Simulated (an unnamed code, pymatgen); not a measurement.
# Indexing a powder pattern

A single-phase powder gives the lines below with neutrons of λ = 1.225 Å. Its formula is SrTi.

Calculated pattern (pymatgen): kinematic powder neutron diffraction, constant wavelength, bound coherent scattering lengths of natural elements, Lorentz factor 1/(sin² θ cos θ), nuclear scattering alone, isotropic B of 0.81 Å² (Sr) and 1.43 Å² (Ti). Listed are lines of intensity 0.1 or more between 0° and 55°, the first 28.

| 2θ (°) | d (Å) | I |
| --- | --- | --- |
| 8.578 | 8.1902 | 100.0 |
| 17.204 | 4.0951 | 51.5 |
| 17.803 | 3.9583 | 93.2 |
| 20.552 | 3.4336 | 61.8 |
| 23.284 | 3.0352 | 4.0 |
| 23.938 | 2.9535 | 12.6 |
| 25.887 | 2.7345 | 37.1 |
| 25.930 | 2.7301 | 7.1 |
| 29.629 | 2.3955 | 3.2 |
| 30.387 | 2.3371 | 0.2 |
| 31.440 | 2.2607 | 3.2 |
| 32.648 | 2.1792 | 13.1 |
| 33.639 | 2.1167 | 78.0 |
| 34.812 | 2.0475 | 0.3 |
| 36.056 | 1.9791 | 22.7 |
| 36.666 | 1.9473 | 19.0 |
| 37.857 | 1.8882 | 35.0 |
| 38.341 | 1.8652 | 32.9 |
| 39.899 | 1.7952 | 9.3 |
| 40.834 | 1.7558 | 2.0 |
| 41.191 | 1.7412 | 5.7 |
| 41.804 | 1.7168 | 7.8 |
| 43.744 | 1.6441 | 2.8 |
| 43.916 | 1.6380 | 4.5 |
| 44.549 | 1.6159 | 6.0 |
| 44.613 | 1.6137 | 14.5 |
| 44.869 | 1.6050 | 28.3 |
| 46.870 | 1.5401 | 1.1 |

Find the lattice, the cell and the symmetry.

The lines index on orthorhombic axes, where 1/d² = h²/a² + k²/b² + l²/c². Least squares over the listed lines gives 1/a² = 0.081096, 1/b² = 0.003727 and 1/c² = 0.048917 Å⁻².

```
2θ (°)  1/d² obs  hkl  1/d² calc
 8.578   0.01491  020    0.01491
17.204   0.05963  040    0.05963
17.803   0.06382  021    0.06382
20.552   0.08483  110    0.08482
23.284   0.10855  041    0.10855
23.938   0.11464  130    0.11464
25.887   0.13374  111    0.13374
25.930   0.13417  060    0.13417
29.629   0.17427  150    0.17427
30.387   0.18309  061    0.18309
31.440   0.19567  002    0.19567
32.648   0.21058  022    0.21057
33.639   0.22318  151    0.22319
34.812   0.23853  080    0.23853
36.056   0.25530  042    0.25530
36.666   0.26372  170    0.26372
37.857   0.28049  112    0.28049
38.341   0.28744  081    0.28744
```

(The table shows the first 18 lines; the rest index alike.) Cell: a = 3.5116 Å, b = 16.3803 Å, c = 4.5214 Å; volume 260.1 Å³. The axes may be named in another order, which changes the symbols below.

All indices obey h+k=2n, so the lattice is C-centred (C). Further conditions: h0l: l=2n (conditions on zones mark glide planes, those on rows screw axes). Absences alone leave Cmc2_1, C2cm and Cmcm; intensities must choose among them.

In the model, 4 formula units of SrTi fill the cell, 32.5 Å³ a site, density 3.46 g/cm³.

Structure used (SrTi, Cmcm (no. 63)):

| site | atom | x | y | z |
| --- | --- | --- | --- | --- |
| 4c | Sr | 1/2 | 0.6520 | 1/4 |
| 4c | Ti | 1/2 | 0.9705 | 1/4 |

The structure is made up (other elements in a known structure type) and was relaxed with DFT (PBE) in that symmetry; it need not be stable.

Wall times of the underlying runs (SrTi), all on 4 threads of Arm Neoverse V1, shared host:

| program | run | level | atoms | k-mesh | cutoff | wall time |
| --- | --- | --- | --- | --- | --- | --- |
| pymatgen | neutron powder pattern | – | – | – | – | 1.5 s |
| unnamed code | cell relaxation | PBE | 4 | 6×6×6 | 420 eV | 59 s |

[Logs are printed without paths, hosts, clocks, repeated set-up lines and the standing remarks that a program may print on its own settings, such as how far it seeks lower states.]

[A formula made up here can match a known compound.]
